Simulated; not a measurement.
# Is Zr3SbC antiperovskite a stable metal?, part 2 of 3

The plan: relax Zr3SbC antiperovskite, check its phonons, and, if the lattice is stable, compute its Eliashberg function and ρ(T).

DFT PBE, scalar-relativistic, plane waves, PAW; PAW set soft_1.

So far. Step 2 (Rough relaxation): The largest force is now zero by symmetry and the largest stress component 0.12 GPa. Step 3 (Relaxing cell and atoms): The largest force is now zero by symmetry and the largest stress component 9.0e-5 GPa, small enough for phonons. The relaxed cell has a = 4.568 Å (conventional setting).

The structure was built from a prototype and need not be the compound's stable phase.

## Step 4: Phonons: q 2×2×2, k 4×4×4

Couplings are defined for a stable lattice alone, so phonons come first.

Input file input.yaml:

```yaml
crystal:
  lattice:
    - [4.567898335, 0.0, 0.0]
    - [0.0, 4.567898335, 0.0]
    - [0.0, 0.0, 4.567898335]
  atoms:
    - { symbol: Sb, position: [0.0, 0.0, 0.0] }
    - { symbol: Zr, position: [0.5, 0.5, 0.0] }
    - { symbol: Zr, position: [0.5, 0.0, 0.5] }
    - { symbol: Zr, position: [0.0, 0.5, 0.5] }
    - { symbol: C, position: [0.5, 0.5, 0.5] }
kpoints:
  mp_grid: { grid: [4, 4, 4] }
hamiltonian:
  xc: pbe
  pseudopotentials: { kind: paw, paw: { folder: soft_1 } }
scf:
  occupations: { method: methfessel_paxton, width: 0.2 }
output:
  eigenvalues: true
phonons:
  method: dfpt
  qmesh: [2, 2, 2]
  temperatures: { t_max: 1000, t_step: 50 }
  qpath:
    path:
      - [[0.0, 0.0, 0.0], [0.0, 0.5, 0.0], [0.5, 0.5, 0.0], [0.0, 0.0, 0.0], [0.5, 0.5, 0.5], [0.0, 0.5, 0.0]]
      - [[0.5, 0.5, 0.5], [0.5, 0.5, 0.0]]
    npoints: 10
```

Command:

```bash
> dft run input.yaml --threads 8 --pin off --max-ram 20480MiB --backend cpu --events-out ev --progress --plain --runs-dir out
```

Numbers of over 12 decimals in the logs are rounded to 6 here.

What it wrote:

```text
[...]
Crystal: 5 atoms, lattice volume = 95.312 Å³
Basis set: ecut = 420 eV, 1863 PW (Γ), exchange–correlation on 64×64×64 points (8 copies of the dense FFT grid, shifted against one another)
Bands: 33, of which v1, the nominal top of the filled ones, is band 28 counted from 1 (27 counted from 0)
Symmetry: 48 space group operations
k-points: 10 of 64
[...]
SCF iter   1: F=—  HF=-19293.520755 eV  |F-HF|=—  |Δ(HF+E_count)|=         —  Δρ=7.20e-2  dr2=1.58e1  ethr=3.10e-3  ⟨swp⟩=5.1  Hψ=1285  notcnv=0
[...]
SCF iter  11: F=-19289.542914 eV  HF=-19289.542914 eV  |F-HF|=3.64e-12  |Δ(HF+E_count)|=  7.28e-12  S|Δr|=    0.00e0  Δρ=4.49e-8  dr2=1.88e-12  ethr=1.00e-12  ⟨swp⟩=6.6  Hψ=1559  notcnv=0
[...]
SCF 1 converged in 11 iterations: F = -19289.542914 eV  dr2 = 1.88e-12
[...]
phonons: the bands overlap, so this run is a metal and interpolates without the dipole-dipole term. If the crystal is really an insulator or semiconductor, its LO-TO splitting is missing
NSCF: frozen V_eff on 10 k-points
[...]
DFPT response loops at q = (0, 0, 0) (fractional): preconditioner auto → Kerker (q_TF=auto, 2.489 Å⁻¹) (partly filled bands, converged f_vac=0.000); β = 1.00, the filter's whole step (`scf.mixing.beta` (0.50) is not read by the response loops under this deck's `scf.mixing.preconditioner`; to damp them name `kerker` or `kerker_dos`, under which they read `scf.mixing.beta`, and type it under 1.00, their step now; both keys bind the ground state too); Broyden in place of MSR1
[...]
SCF converged after 11 iterations
Stability not checked: this state was not tested for a lower state beside it, because cold or Methfessel-Paxton smearing, or corrected tetrahedra, fill the levels in a way that the test cannot read (fill_not_monotonic; see scf.lower_state_search)
Free energy (F): -19289.542914 eV
[...]
Internal energy: -19289.505353 eV  (E = F + TS)
E sigma→0 (E₀):  -19289.533524 eV
Entropy (-TS):   -0.037561 eV (-7.512 meV/atom)
Fermi energy:    15.024041 eV
[...]
--- Band table (eV; the first three rows and the last of 10) ---
  k-point 0: bands = [... 24 lower, 12.8567, 12.8567, 12.8567, 14.4100, 14.4100, 14.4100, 15.9577, 16.4884, ... 1 higher]
  k-point 1: bands = [... 24 lower, 12.6531, 13.0227, 13.0716, 13.9795, 15.3470, 15.3470, 15.9538, 16.9265, ... 1 higher]
  k-point 2: bands = [... 24 lower, 12.4966, 13.3654, 13.9263, 15.1201, 15.3817, 16.0247, 16.2212, 16.2212, ... 1 higher]
  k-point 9: bands = [... 24 lower, 11.5793, 14.5821, 14.5821, 14.5821, 15.1874, 15.1874, 15.1874, 16.5244, ... 1 higher]
--- Phonons (Γ-DFPT): 4 representative perturbations + reference (Σ response iterations 13) ---
  ASR residual: 2.141e-5 → 0.000e0 eV/Å²; symmetrization residual: 2.919e-6 eV/Å²
  ASR residual per site (eV/Å²): 1.06e-5 7.80e-6 7.80e-6 7.80e-6 2.14e-5
  Γ frequencies (cm⁻¹): 0.00 0.00 0.00 79.66 79.66 79.66 154.48 154.48 154.48 157.00 157.00 157.00 490.62 490.62 490.62
--- Phonons (arbitrary-q DFPT): 4 irreducible q on the 2×2×2 mesh ---
  q = [0.0000, 0.0000, 0.0000] (star 1, of the zone-centre solve; hermiticity 3.37e-7, symmetrization 2.01e-12): -0.00 0.00 0.00 79.66 79.66 79.66 154.48 154.48 154.48 157.00 157.00 157.00 490.62 490.62 490.62
  q = [0.0000, 0.0000, -0.5000] (star 3, 9 solved perturbations in 216 linear systems a pass and spin channel, the states on 27 of 64 k-point pairs; hermiticity 4.58e-7, symmetrization 1.60e-7): -121.35 -113.47 10.74 10.74 42.69 42.69 88.56 88.56 93.79 110.54 110.54 204.71 432.05 468.28 468.28
[...]
sum rule: each row above includes the acoustic sum rule's correction from the zone centre's row sums; it moved no ω² by more than (0.70 cm⁻¹)²
  mesh force constants: q→R imaginary residual 5.24e-18; ASR residual 2.141e-5 → 0.000e0 eV/Å²; symmetrization residual 1.066e-14 eV/Å²
  interpolated dispersion: 62 rows × 15 modes
  density of states and harmonic sums: on the 14×14×14 q-mesh, interpolated from the force constants of a 2×2×2 supercell (no non-analytic term)
  largest difference from the sums on the solved wave vectors: F 1.01e-1 eV, S 1.11e-4 and C_V 1.26e-5 eV/K
  zero-point energy: 0.141990 eV/cell   skipped modes (ω ≤ 0): 354, of them read as no rigid motion or as one in doubt: 351 (2.929e0 modes/cell left out, lowest -126.12 cm⁻¹)   left out of the sums: 1.95e-1 of the cell's modes: C_V's classical limit lies that fraction below 3 k_B per atom; for a crystal, a wire or a layer, F and S can be off by more, and a phonons.interpolated_qmesh denser along its periods is the remedy for the sampling
```

It took 71 s on 8 threads of Arm Neoverse N1, shared host; peak memory 0.77 GiB.

Numbers from this step:

```
share of imaginary modes in the plain interpolation between solved wavevectors : 0.1943
highest frequency, solved or plainly interpolated                              : 490.6 cm⁻¹
```

Solved on the 2×2×2 mesh alone; all other wavevectors are interpolated. The phonon branches at the labelled points (cm⁻¹):

```
    point  branch 1  branch 2  branch 3  branch 4  branch 12  branch 13  branch 14  branch 15
        Γ         0         0         0        80        157        491        491        491
  halfway       -72       -33       -33        74        173        464        480        480
        X      -121      -114        11        11        205        432        468        468
  halfway      -121      -100       -34        44        205        424        446        459
        M      -126       -83       -83       -45        220        416        416        449
  halfway       -92       -42       -28        51        166        455        455        469
        Γ         0         0         0        80        157        491        491        491
  halfway       -86       -86       -54        68        176        449        449        450
        R      -101      -101      -101        66        262        428        428        428
  halfway      -112      -107       -67        72        214        423        442        444
        X      -121      -114        11        11        205        432        468        468
jump to R      -101      -101      -101        66        262        428        428        428
  halfway      -114       -97       -97        72        237        422        422        441
        M      -126       -83       -83       -45        220        416        416        449
```

Lowest modes at the softest wavevector of the mesh. Modes at q = (0.500, 0.500, 0.000), with each element's share of the kinetic energy (negative means imaginary):

```
mode  frequency (cm⁻¹)  Sb %  Zr %  C %
   1            -126.1     0   100    0
   2             -83.2     2    96    2
   3             -83.2     2    96    2
   4             -45.1     0    83   17
   5              57.2     0   100    0
   6              57.2     0   100    0
```

Displacements in mode 1 (-126.1 cm⁻¹), the largest set to 1, in the home cell:
```
Sb1  0.00  0.00  0.00
Zr2  0.00  0.00  0.00
Zr3 -1.00  0.00  0.00
Zr4  0.00  1.00  0.00
C5   0.00  0.00  0.00
```

Displacements in mode 4 (-45.1 cm⁻¹), the largest set to 1, in the home cell:
```
Sb1  0.00  0.00  0.00
Zr2  0.00  0.00 -0.80
Zr3  0.00  0.00  0.00
Zr4  0.00  0.00  0.00
C5   0.00  0.00 -1.00
```

Among the solved wavevectors the lowest mode, translations apart, is -126 cm⁻¹, imaginary.

## Step 5: Phonons by linear response: q 2×2×2, k 6×6×6

An imaginary mode on so few k-points may come from the sampling, so the phonons are repeated with another k mesh.

input.yaml, as its differences from that of step 4:

```diff
@@ -12,3 +12,3 @@
 kpoints:
-  mp_grid: { grid: [4, 4, 4] }
+  mp_grid: { grid: [6, 6, 6] }
 hamiltonian:
```

The mesh is denser.

What it wrote:

```text
[...]
Crystal: 5 atoms, lattice volume = 95.312 Å³
Basis set: ecut = 420 eV, 1863 PW (Γ), exchange–correlation on 64×64×64 points (8 copies of the dense FFT grid, shifted against one another)
Bands: 33, of which v1, the nominal top of the filled ones, is band 28 counted from 1 (27 counted from 0)
Symmetry: 48 space group operations
k-points: 20 of 216
[...]
SCF iter   1: F=—  HF=-19293.584714 eV  |F-HF|=—  |Δ(HF+E_count)|=         —  Δρ=7.26e-2  dr2=1.60e1  ethr=3.10e-3  ⟨swp⟩=5.2  Hψ=2584  notcnv=0
[...]
SCF iter  12: F=-19289.579032 eV  HF=-19289.579032 eV  |F-HF|=0.00e0  |Δ(HF+E_count)|=  3.64e-12  S|Δr|=    0.00e0  Δρ=1.80e-8  dr2=3.29e-13  ethr=1.00e-12  ⟨swp⟩=5.6  Hψ=2808  notcnv=0
SCF 1 converged in 12 iterations: F = -19289.579032 eV  dr2 = 3.29e-13
[...]
SCF converged after 12 iterations
[...]
Free energy (F): -19289.579032 eV
[...]
Internal energy: -19289.567905 eV  (E = F + TS)
E sigma→0 (E₀):  -19289.576250 eV
Entropy (-TS):   -0.011127 eV (-2.225 meV/atom)
Fermi energy:    14.976665 eV
[...]
--- Band table (eV; the first three rows and the last of 20) ---
  k-point 0: bands = [... 24 lower, 12.8529, 12.8529, 12.8529, 14.4542, 14.4542, 14.4542, 15.9570, 16.4737, ... 1 higher]
  k-point 1: bands = [... 24 lower, 12.7648, 12.9373, 12.9539, 13.7335, 14.9400, 14.9400, 16.2073, 16.7252, ... 1 higher]
  k-point 2: bands = [... 24 lower, 12.6017, 13.2011, 13.3885, 14.3816, 15.6639, 15.7796, 15.7796, 16.7141, ... 1 higher]
  k-point 19: bands = [... 24 lower, 11.5791, 14.5841, 14.5841, 14.5841, 15.1738, 15.1738, 15.1738, 16.5140, ... 1 higher]
[...]
ASR residual: 2.711e-5 → 0.000e0 eV/Å²; symmetrization residual: 2.708e-6 eV/Å²
  ASR residual per site (eV/Å²): 2.33e-6 7.91e-6 7.91e-6 7.91e-6 2.71e-5
[...]
--- Phonons (arbitrary-q DFPT): 4 irreducible q on the 2×2×2 mesh ---
[...]
interpolated dispersion: 62 rows × 15 modes
[...]
```

Wall time 2.3 min (8 threads); peak memory 0.99 GiB; 17 min of CPU time.

Numbers from this step:

| Quantity | Value |
| --- | --- |
| share of imaginary modes in the plain interpolation between solved wavevectors | 0.1688 |
| highest frequency, solved or plainly interpolated | 503.3 cm⁻¹ |

Solved on the 2×2×2 mesh alone; all other wavevectors are interpolated. The phonon branches at the labelled points (cm⁻¹):

```
    point  branch 1  branch 2  branch 3  branch 4  branch 12  branch 13  branch 14  branch 15
        Γ         0         0         0        91        155        503        503        503
  halfway       -58       -19       -19        90        171        467        492        492
        X      -117       -52        54        54        210        420        480        480
  halfway      -113       -74         5        43        213        416        425        449
        M      -111       -78       -78       -38        231        361        411        411
  halfway       -80       -37        32        71        173        458        458        460
        Γ         0         0         0        91        155        503        503        503
  halfway       -78       -78       -24        75        189        442        442        444
        R      -101      -101      -101        81        266        443        443        443
  halfway      -109       -91       -61        81        223        421        425        428
        X      -117       -52        54        54        210        420        480        480
jump to R      -101      -101      -101        81        266        443        443        443
  halfway      -106       -95       -95        82        245        402        427        427
        M      -111       -78       -78       -38        231        361        411        411
```

Lowest modes at the softest wavevector of the mesh. The modes at q = (0.000, 0.000, 0.500) (shares of kinetic energy by element, %) (negative means imaginary):

```
mode  frequency (cm⁻¹)  Sb %  Zr %  C %
   1            -116.6     0    97    3
   2             -51.9     0   100    0
   3              54.4     0    92    8
   4              54.4     0    92    8
   5              54.9     3    97    0
   6              54.9     3    97    0
```

Displacements in mode 1 (-116.6 cm⁻¹), the largest set to 1, in the home cell:
```
Sb1  0.00  0.00  0.00
Zr2  0.00  0.00  0.00
Zr3  0.00  0.00  1.00
Zr4  0.00  0.00  1.00
C5   0.00  0.00 -0.69
```

Displacements in mode 5 (54.9 cm⁻¹), the largest set to 1, in the home cell:
```
Sb1  0.16  0.00  0.00
Zr2  1.00 -0.02  0.00
Zr3  0.00  0.00  0.00
Zr4  0.00  0.00  0.00
C5   0.00  0.00  0.00
```

The modes has structure finer than the step of the table below, so its rows give means over 20 cm⁻¹, whole bins alone (the curve runs from -125 to 528 cm⁻¹). Peaks (cm⁻¹: height): C 425.6: 0.0613; Sb 84.4: 0.127; Zr -104.6: 0.0456, 109.1: 0.0723, 211.9: 0.0182.

Phonopy on the run's constants, 13x13x13 mesh, Gaussian sigma 4.7 cm⁻¹. Table of modes by wavenumber; means over each step; values in 1/cm⁻¹/cell:

```
wavenumber (cm⁻¹)        C       Sb       Zr
             -100   3.1e-4   2.6e-5   0.0374
              -80   2.3e-4   7.6e-5   0.0300
              -60   1.4e-4   1.5e-4   0.0204
              -40   3.9e-4   6.5e-4   0.0149
              -20   2.7e-4  0.00130  0.00826
                0   8.6e-5   2.3e-4  0.00272
               20   4.3e-4   6.7e-4   0.0109
               40   4.8e-4  0.00125   0.0173
               60   7.8e-4  0.00503   0.0278
               80  0.00223   0.0817   0.0426
              100  0.00134   0.0470   0.0576
              120  0.00186  0.00487   0.0546
              140  0.00263  0.00509   0.0398
              160  0.00126  0.00149   0.0188
              180   7.2e-4   1.3e-4  0.00749
              200   7.0e-4   4.3e-5   0.0132
              220   5.1e-4   2.6e-5   0.0138
              240   1.8e-4   4.9e-6  0.00576
              260   2.5e-5        0  0.00168
              280        0        0   3.3e-5
              300        0        0        0
              320        0        0        0
              340   6.2e-7        0        0
              360   4.7e-4        0   9.8e-5
              380  0.00245        0   4.5e-4
              400  0.00671   1.4e-5   8.2e-4
              420   0.0457   2.0e-4  0.00268
              440   0.0364   1.2e-4  0.00347
              460   0.0218   4.7e-5  0.00320
              480   0.0167   3.1e-5  0.00271
              500  0.00492   1.5e-5   8.5e-4
```

No LO-TO term; unit eigenvectors of the mass-weighted matrix. Modes at Γ, with each element's share of the kinetic energy:

```
mode  frequency (cm⁻¹)  symmetry  Sb %  Zr %  C %
   1               0.0       T1u    30    67    3
   2               0.0       T1u    30    67    3
   3               0.0       T1u    30    67    3
   4              91.3       T1u    51    47    2
   5              91.3       T1u    51    47    2
   6              91.3       T1u    51    47    2
   7             151.5       T2u     0   100    0
   8             151.5       T2u     0   100    0
   9             151.5       T2u     0   100    0
  10             155.2       T1u    19    71   10
  11             155.2       T1u    19    71   10
  12             155.2       T1u    19    71   10
  13             503.3       T1u     0    15   85
  14             503.3       T1u     0    15   85
  15             503.3       T1u     0    15   85
```

Displacements in mode 6 (91.3 cm⁻¹), the largest set to 1:
```
Sb1 -0.05 -0.24  1.00
Zr2  0.04  0.19  0.14
Zr3  0.04 -0.03 -0.78
Zr4 -0.01  0.19 -0.78
C5  -0.03 -0.15  0.63
```

Displacements in mode 15 (503.3 cm⁻¹), the largest set to 1:
```
Sb1  0.00 -0.01 -0.02
Zr2  0.00  0.01 -0.15
Zr3  0.00 -0.04  0.02
Zr4  0.00  0.01  0.02
C5   0.00  0.28  1.00
```

Among the solved wavevectors the lowest mode, translations apart, is -117 cm⁻¹, imaginary.

(Part 2 of 3 ends here.)

[Logs are printed without paths, hosts, clocks, repeated set-up lines and the standing remarks that a program may print on its own settings, such as how far it seeks lower states.]

[Hosts, paths, dates, database ids (printed as entryN), source tags and the programs' standing remarks are cut or masked in the printed files.]
